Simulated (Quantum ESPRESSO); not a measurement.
# Al3GaAs4 (alloy, x = 0.25, one random ordering in a cell of 16 atoms, cell built by hand): band edges, effective masses and transport, part 4 of 7

Wanted: the gap, valleys, effective masses and constant-relaxation-time transport of Al3GaAs4 (alloy, x = 0.25, one random ordering in a cell of 16 atoms, cell built by hand).

Quantum ESPRESSO 7.5; DFT PBEsol, scalar-relativistic, plane waves, GBRV ultrasoft pseudopotentials.

So far, gap on the ground-state mesh (eV): step 2 (a first look on a coarse mesh) 1.08; step 3 (relaxing the structure) 1.06. The relaxed cell has a, b, c = 4.016, 8.026, 11.335 Å (conventional setting).

The structure was built from a prototype and need not be the compound's stable phase.

## Step 5: Band mesh and path

A mesh of 12×8×8 points at fixed density shows where the extrema lie and feeds the interpolation.

File nscf.in:

```
 &control
  verbosity = 'high'
    calculation='nscf',
    prefix='x',
    outdir='./tmp',
    pseudo_dir='./pseudo',
 /
 &system
  nbnd = 38
    ibrav=0,
    nat=8,
    ntyp=3,
    ecutwfc=45.0,
    ecutrho=270.0,
    occupations='fixed',
 /
 &electrons
  diago_full_acc = .true.
  diago_thr_init = 1.0d-9
    conv_thr=1.0d-12,
    mixing_beta=0.7,
    electron_maxstep=100,
 /
ATOMIC_SPECIES
 Ga     69.7230  Ga.upf
 Al     26.9815  Al.upf
 As     74.9216  As.upf
CELL_PARAMETERS angstrom
     4.016329037    0.000000000    0.000000000
     0.000000000    4.013099232    5.667697450
     0.000000000   -4.013099232    5.667697450
ATOMIC_POSITIONS crystal
 Ga     0.000000000   0.000072043   0.000072043
 Al     0.500000000   0.499495421   0.000447937
 Al     0.000000000   0.499793026   0.499793026
 Al     0.500000000   0.000447937   0.499495421
 As     0.000000000   0.375441329   0.874894706
 As     0.500000000   0.874758951   0.874758951
 As     0.000000000   0.874894706   0.375441329
 As     0.500000000   0.375096588   0.375096588
K_POINTS automatic
 12 8 8 0 0 0
```

Started as:

```bash
$ OMP_NUM_THREADS=1 mpirun -n 4 pw.x -nk 4 -in nscf.in > nscf.out
```

What it wrote:

```text
[banner, memory and clock lines left out]
Program PWSCF v.7.5

     Atomic positions and unit cell read from directory:
     ./tmp/x.save/

     Message from routine setup:
     using ibrav=0 with symmetry is DISCOURAGED, use correct ibrav instead

     G-vector sticks info

     bravais-lattice index     =            0
     lattice parameter (alat)  =       7.5898  a.u.
     unit-cell volume          =    1232.9414 (a.u.)^3
     number of atoms/cell      =            8
     number of atomic types    =            3
     number of electrons       =        48.00
     number of Kohn-Sham states=           38
     kinetic-energy cutoff     =      45.0000  Ry
     charge density cutoff     =     270.0000  Ry
     Exchange-correlation= SLA  PW   PSX  PSC
                           (   1   4  10   8   0   0   0)

     celldm(1)=   7.589762  celldm(2)=   0.000000  celldm(3)=   0.000000
     celldm(4)=   0.000000  celldm(5)=   0.000000  celldm(6)=   0.000000

     crystal axes: (cart. coord. in units of alat)
               a(1) = (   1.000000   0.000000   0.000000 )
               a(2) = (   0.000000   0.999196   1.411164 )
               a(3) = (   0.000000  -0.999196   1.411164 )

     reciprocal axes: (cart. coord. in units 2 pi/alat)
               b(1) = (  1.000000  0.000000 -0.000000 )
               b(2) = ( -0.000000  0.500402  0.354318 )
               b(3) = (  0.000000 -0.500402  0.354318 )

     PseudoPot. # 1 for Ga read from file:
     ./pseudo/Ga.upf
     Pseudo is Ultrasoft + core correction, Zval = 19.0
     Using radial grid of  871 points,  6 beta functions with:
                l(1) =   0
                l(2) =   0
                l(3) =   1
                l(4) =   1
                l(5) =   2
                l(6) =   2
     Q(r) pseudized with  8 coefficients,  rinner =    1.250   1.250   1.250
                                                       1.250   1.250

     PseudoPot. # 2 for Al read from file:
     ./pseudo/Al.upf
     Pseudo is Ultrasoft + core correction, Zval =  3.0
     Using radial grid of  893 points,  3 beta functions with:
                l(1) =   0
                l(2) =   1
                l(3) =   2
     Q(r) pseudized with  8 coefficients,  rinner =    0.900   0.900   0.900
                                                       0.900   0.900

     PseudoPot. # 3 for As read from file:
     ./pseudo/As.upf
     Pseudo is Ultrasoft + core correction, Zval =  5.0
     Using radial grid of  875 points,  6 beta functions with:
                l(1) =   0
                l(2) =   0
                l(3) =   1
                l(4) =   1
                l(5) =   2
                l(6) =   2
     Q(r) pseudized with  8 coefficients,  rinner =    1.300   1.300   1.300
                                                       1.300   1.300

     atomic species   valence    mass     pseudopotential
     Ga               19.00    69.72300     Ga( 1.00)
     Al                3.00    26.98150     Al( 1.00)
     As                5.00    74.92160     As( 1.00)

      4 Sym. Ops. (no inversion) found

   Cartesian axes

     site n.     atom                  positions (alat units)
         1        Ga     tau(   1) = (   0.0000000  -0.0000000   0.0002033  )
         2        Al     tau(   2) = (   0.5000000   0.4986462   0.7055019  )
         3        Al     tau(   3) = (   0.0000000   0.0000000   1.4105795  )
         4        Al     tau(   4) = (   0.5000000  -0.4986462   0.7055019  )
         5        As     tau(   5) = (   0.0000000  -0.4990517   1.7644287  )
         6        As     tau(   6) = (   0.5000000   0.0000000   2.4688560  )
         7        As     tau(   7) = (   0.0000000   0.4990517   1.7644287  )
         8        As     tau(   8) = (   0.5000000   0.0000000   1.0586453  )

   Crystallographic axes

     site n.     atom                  positions (cryst. coord.)
         1        Ga     tau(   1) = (  0.0000000  0.0000720  0.0000720  )
         2        Al     tau(   2) = (  0.5000000  0.4994954  0.0004479  )
         3        Al     tau(   3) = (  0.0000000  0.4997930  0.4997930  )
         4        Al     tau(   4) = (  0.5000000  0.0004479  0.4994954  )
         5        As     tau(   5) = (  0.0000000  0.3754413  0.8748947  )
         6        As     tau(   6) = (  0.5000000  0.8747590  0.8747590  )
         7        As     tau(   7) = (  0.0000000  0.8748947  0.3754413  )
         8        As     tau(   8) = (  0.5000000  0.3750966  0.3750966  )

     number of k points=   147
                       cart. coord. in units 2pi/alat
        k(    1) = (   0.0000000   0.0000000   0.0000000), wk =   0.0026042
        k(    2) = (   0.0000000  -0.0625503   0.0442897), wk =   0.0104167
        k(    3) = (   0.0000000  -0.1251006   0.0885794), wk =   0.0104167
        k(    4) = (   0.0000000  -0.1876509   0.1328691), wk =   0.0104167
        k(    5) = (   0.0000000   0.2502012  -0.1771588), wk =   0.0052083
        k(    6) = (   0.0000000   0.0000000   0.0885794), wk =   0.0052083
        [...]

                       cryst. coord.
        k(    1) = (   0.0000000   0.0000000   0.0000000), wk =   0.0026042
        k(    2) = (   0.0000000   0.0000000   0.1250000), wk =   0.0104167
        k(    3) = (   0.0000000   0.0000000   0.2500000), wk =   0.0104167
        k(    4) = (   0.0000000   0.0000000   0.3750000), wk =   0.0104167
        k(    5) = (   0.0000000  -0.0000000  -0.5000000), wk =   0.0052083
        k(    6) = (   0.0000000   0.1250000   0.1250000), wk =   0.0052083
        [...]

     Dense  grid:    92381 G-vectors     FFT dimensions: (  40,  72,  72)

     Smooth grid:    50305 G-vectors     FFT dimensions: (  36,  60,  60)

     Dynamical RAM for                 wfc:       3.64 MB

     Dynamical RAM for     wfc (w. buffer):       3.64 MB

     Dynamical RAM for           str. fact:       4.23 MB

     Dynamical RAM for           local pot:       0.00 MB

     Dynamical RAM for          nlocal pot:      11.22 MB

     Dynamical RAM for                qrad:       3.96 MB

     Dynamical RAM for          rho,v,vnew:       8.97 MB

     Dynamical RAM for           G-vectors:       5.67 MB

     Dynamical RAM for          h,s,v(r/c):       0.26 MB

     Dynamical RAM for          <psi|beta>:       0.07 MB

     Dynamical RAM for                 psi:       7.29 MB

     Dynamical RAM for                hpsi:       7.29 MB

     Dynamical RAM for                spsi:       7.29 MB

     Dynamical RAM for      wfcinit/wfcrot:       7.32 MB

     Dynamical RAM for           addusdens:      68.01 MB

     The potential is recalculated from file :
     ./tmp/x.save/charge-density

     Starting wfcs are   40 randomized atomic wfcs

     Band Structure Calculation
     Davidson diagonalization with overlap

     Computing kpt #:     1  of    37 on this pool

     Computing kpt #:     2  of    37 on this pool

     Computing kpt #:     3  of    37 on this pool

     Computing kpt #:     4  of    37 on this pool

     Computing kpt #:     5  of    37 on this pool

     Computing kpt #:     6  of    37 on this pool

     Computing kpt #:     7  of    37 on this pool

     Computing kpt #:     8  of    37 on this pool

     Computing kpt #:     9  of    37 on this pool

     Computing kpt #:    10  of    37 on this pool

     Computing kpt #:    11  of    37 on this pool

     Computing kpt #:    12  of    37 on this pool

     Computing kpt #:    13  of    37 on this pool

     Computing kpt #:    14  of    37 on this pool

     Computing kpt #:    15  of    37 on this pool

     Computing kpt #:    16  of    37 on this pool

[...]
Computing kpt #:    30  of    37 on this pool

     Computing kpt #:    31  of    37 on this pool

     Computing kpt #:    32  of    37 on this pool

     Computing kpt #:    33  of    37 on this pool

     Computing kpt #:    34  of    37 on this pool

     Computing kpt #:    35  of    37 on this pool

     Computing kpt #:    36  of    37 on this pool

     Computing kpt #:    37  of    37 on this pool

     ethr =  1.00E-09,  avg # of iterations = 54.9

     End of band structure calculation

          k = 0.0000 0.0000 0.0000 (  6275 PWs)   bands (ev):

   -88.5412 -88.5408 -88.5396  -9.1770  -9.1558  -9.1213  -9.0766  -9.0661
    -6.7902  -5.3346  -5.2274  -4.6880  -0.8902  -0.4039  -0.2998   2.9764
     2.9866   4.3589   4.3717   4.3900   4.4075   5.2870   5.2917   5.2923
     6.3540   6.6428   7.1463   7.2810   7.4383   9.3857   9.3866   9.3930
     9.8262   9.8291   9.9404   9.9863  12.8508  12.9030

          k = 0.0000-0.0626 0.0443 (  6263 PWs)   bands (ev):

   -88.5413 -88.5406 -88.5395  -9.1771  -9.1558  -9.1213  -9.0766  -9.0661
    -6.7504  -5.3921  -5.2418  -4.7197  -0.7971  -0.3016  -0.2062   2.8359
     3.0155   4.0802   4.2942   4.4021   4.4150   4.7142   5.2426   5.2428
     6.6359   6.8113   7.3815   7.5250   7.6416   9.4377   9.4695   9.4729
     9.7408   9.8934   9.9656  10.0730  12.8855  13.0688

          k = 0.0000-0.1251 0.0886 (  6269 PWs)   bands (ev):

   -88.5413 -88.5407 -88.5395  -9.1773  -9.1558  -9.1213  -9.0765  -9.0661
    -6.6332  -5.6018  -5.2100  -4.8034  -0.5979  -0.1126   0.1861   2.5273
     3.1305   3.4589   3.7310   4.0935   4.4728   4.4864   5.1134   5.1179
     6.8968   7.1167   7.6937   8.0000   8.2415   9.6369   9.6813   9.6860
     9.7904   9.9840  10.0226  10.5373  12.8290  12.9557

          k = 0.0000-0.1877 0.1329 (  6268 PWs)   bands (ev):

   -88.5413 -88.5407 -88.5395  -9.1776  -9.1557  -9.1213  -9.0765  -9.0661
    -6.4476  -5.8820  -5.1387  -4.9134  -0.4053   0.0658   0.8566   2.3137
     2.7103   2.8573   3.3143   3.8284   4.5855   4.5986   4.9469   4.9546
     7.0933   7.3964   7.7353   8.0288   9.1874   9.9139   9.9215  10.0682
    10.0719  10.1570  10.5437  11.2519  11.8783  12.3810

     [... levels at further points cut ...]
          k =-0.5000 0.0000-0.3543 (  6312 PWs)   bands (ev):

   -88.5414 -88.5408 -88.5397  -9.1817  -9.1497  -9.1273  -9.0769  -9.0680
    -5.3407  -5.2357  -4.6937  -4.6917  -1.1027  -0.4059  -0.3456  -0.2321
     2.9873   2.9925   2.9935   3.0005   4.3636   4.3739   4.4053   4.4180
     6.5526   6.6226   6.6344   7.2926   7.3645   7.5623   9.8291   9.8295
     9.9683   9.9833  12.8473  12.9099  15.3947  15.4936

     highest occupied, lowest unoccupied level (ev):     5.2923    6.3540

     XML data file, pseudopotentials, collected wavefunctions
```

The job ended after 3.1 min (4 MPI ranks of Arm Neoverse V2, shared host; peak memory 0.14 GiB; 12 min of CPU time).

Numbers from this step:

* gap on the band mesh: 1.062 eV

(Part 4 of 7 ends here.)

[Launcher and loader lines and one remark on files are left out of these logs.]

[Logs are printed without paths, hosts, clocks, repeated set-up lines and the standing remarks that a program may print on its own settings, such as how far it seeks lower states.]

[Hosts, paths, dates, database ids (printed as entryN), source tags and the programs' standing remarks are cut or masked in the printed files.]
